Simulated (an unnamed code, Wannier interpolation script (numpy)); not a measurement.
# 2H ReSe2 monolayer: anomalous Hall and Nernst conductivities from Wannier functions, part 2 of 2

Aim: the intrinsic anomalous Hall and Nernst conductivities of 2H ReSe2 monolayer, and how far they are converged.

unnamed code; PBE with U = 0.75 eV on Re, plane waves, spinors with spin–orbit coupling; Wannier interpolation.

So far. Step 7 (Berry-phase sums): On the meshes from coarse to fine the spin Hall component z:xy at 100 K reads -0.433, -0.415 and -0.415 (hbar/e) e²/h. The last step changes it by under 1 %, so at the Fermi energy the sum has settled for this model.

## (7) Berry-phase sums (continued)

T = 100 K, mesh [175, 175, 1]. The spin Hall conductivity, z:xy by shift of the Fermi energy, zero at the neutral filling:

```
shift of the Fermi energy (eV)  spin Hall conductivity, z:xy ((hbar/e) e²/h)
                         -1.50                                        -0.065
                         -1.35                                         0.013
                         -1.20                                         0.013
                         -1.05                                         0.006
                         -0.95                                        -0.031
                         -0.80                                        -0.063
                         -0.65                                        -0.083
                         -0.50                                        -0.063
                         -0.35                                          0.02
                         -0.20                                          0.09
                         -0.05                                        -0.441
                          0.00                                        -0.415
                          0.05                                        -0.229
                          0.20                                        -0.371
                          0.35                                         0.445
                          0.50                                         0.562
                          0.65                                         0.375
                          0.80                                         0.519
                          0.95                                         0.698
                          1.05                                         0.865
                          1.20                                         0.583
                          1.35                                         0.693
                          1.50                                         0.734
```

Sign(Ω) log10(1 + |Ω|/Å²), Ω along z of the filled states over k along [1.0, 0.0, 0.0] and k along [0.0, 1.0, 0.0].

Ten even steps from '_' (-2.02) to '@' (0.89), each cell a mean:
```
**@@@@@@%%%%%%%%%%%%%%%%@@@@%%++--__..--====++++==--..__::==
--++%%@@@@%%%%%%%%%%%%%%%%@@%%++--__..--==++++++++==--::__..
..--++######**++++++++++%%##%%##++::..--==++++****++++==--..
::--**##******++++======++**##%%%%**----==++++******++++==--
++##%%%%%%##****++++====++++**##%%%%%%**====++********++++++
##@@@@@@@@@@####**++======++**##%%@@@@%%%%**++++++++++++++++
**@@@@@@@@@@%%%%##**++++==++**##%%%%@@@@@@@@##======++++++++
--##@@@@@@@@@@%%%%##**++++++**##%%%%@@@@@@@@@@##==----------
..==%%@@@@@@%%@@%%%%%%##******##%%%%@@@@@@@@@@%%**--..____..
::--**%%%%@@%%%%%%%%%%####****####%%%%%%%%%%%%%%%%**--::....
++++**####################******##################**++++++==
%%%%%%%%##********++++****************************++**%%%%%%
@@@@@@@@%%##==++++++++++++****####****++++++++++****##%%@@@@
%%%%%%@@@@%%##++++++====++++**######**++++======++++++%%%%%%
%%@@@@@@@@%%%%**========++++**##%%%%####++++==========##%%%%
%%%%%%%%%%%%%%%%##++==++++++**##%%%%%%%%##**++++++====**%%##
%%%%######%%%%%%%%%%**++++****##%%%%@@%%%%##****++++==**%%##
%%%%##########%%%%%%%%%%******##%%%%@@@@@@%%####******%%%%%%
%%@@%%##########%%@@%%%%%%####%%%%@@@@@@@@@@@@%%##**##%%@@%%
%%@@@@%%%%######%%@@@@%%%%%%####%%%%%%@@@@@@@@%%%%####%%@@@@
@@%%@@@@%%%%%%%%%%@@@@%%%%@@%%++++++**##%%@@%%%%**++==++%%@@
%%@@@@@@%%%%%%%%%%%%%%%%@@@@%%++--::::--==++++==--::::--==##
```
Columns: k along [1.0, 0.0, 0.0] from -0.5 to 0.5; rows upwards: k along [0.0, 1.0, 0.0] from -0.5 to 0.5.

## (8) The same on the program's own minimised functions

The Hall conductivity doesn't hang on the choice of functions if both span the same states, so a second set is a check.

berry.in reads:

```
seed = w
model = tb_file
fermi_energy = 2.72184
temperature = 100
threads = 4
electrons = 19
moments = -0.000 0.000 0.162  -0.000 0.000 0.004  0.000 0.000 0.004
meshes = 55 55 1  120 120 1
all_quantities = false
reduce_mesh = true
bands_file = bands.tsv
path = 0 0 0  0.5 -0 0  0.33333333 0.33333333 0  0 0 0
check_window = 1.5
```

On the command line:

```
$ python berry.py berry.in
```

Elapsed: 2 s, on 4 threads of Arm Neoverse V1, shared host; peak memory 0.1 GiB; 5.1 s of CPU time.

This step gave:

```yaml
miss_along_the_path_near_the_fermi_energy_r_m_s: 0.02522 eV
total_spread: 46.49 Å²
```

On the same mesh the Hall value goes from 1.14 to 1.13 e²/h, a change of 0.55 %, so on this mesh it hardly hangs on this choice. The Nernst value goes from 0.36 to 0.18 nA/K.

## (9) Size in conductance quanta

The log gives 259.0 S/cm for a cell 16.51 Å high. A sheet's conductance is that value times the height: 259.0 S/cm × 16.51×10⁻⁸ cm = 4.277×10⁻⁵ S. One quantum is e²/h = 3.874×10⁻⁵ S, so the sheet carries 1.104 e²/h, whatever the vacuum.

## (10) Summary of results

```yaml
state: ferromagnetic
anomalous_hall_conductivity_at_100_k_sigma_xy: 1.104 e²/h
anomalous_nernst_conductivity_at_100_k: 0.37 nA/K, in doubt
spin_hall_conductivity_z_xy_spin_current_field_at_100_k: -0.415 (hbar/e) e²/h
wannier_functions: 28, miss along the path 19 meV r.m.s. near the Fermi energy
```

In words: At 100 K the intrinsic Hall conductivity of the sheet is 1.10 e²/h. The spin Hall conductivity z:xy is -0.415 (hbar/e) e²/h. Two sets of Wannier functions give Hall values 0.55 % apart on the same mesh. In doubt: the Nernst value (on a common mesh another Wannier model of this state gives 0.178 against 0.362 for one component). A shift of the Fermi energy by ±0.1 eV moves the largest component between -0.317 and 1.10 e²/h, so doping, disorder or another functional can change it much. Leaving out the off-diagonal position elements (the tight-binding limit) moves the Hall vector by 1.8 %. The curvature is concentrated in small spots (up to 1610 Å² on the map), which is why the sums need dense meshes. In the results only the spin Hall component with the spin along the moments is given; where spin–orbit splittings are small, it also hangs on the damping of close pairs (0.02 eV here). Only the intrinsic part is computed; wherever there are carriers, scattering adds side-jump and skew parts of either sign. The moments ended far under the typed ones, so the state and its Hall response may hang strongly on the settings.

[Logs and program files are shortened in this print: banners, set-up blocks, solver, clock and traceback lines can be left out without a mark of their own.]

[Logs are printed without paths, hosts, clocks, repeated set-up lines and the standing remarks that a program may print on its own settings, such as how far it seeks lower states.]

[Hosts, paths, dates, database ids (printed as entryN), source tags and the programs' standing remarks are cut or masked in the printed files.]

[Where a cell is said to come from a database of computed structures, the database is the Materials Project.]

[Lattice constants of own cells that a recipe calls measured were typed without a cited source.]
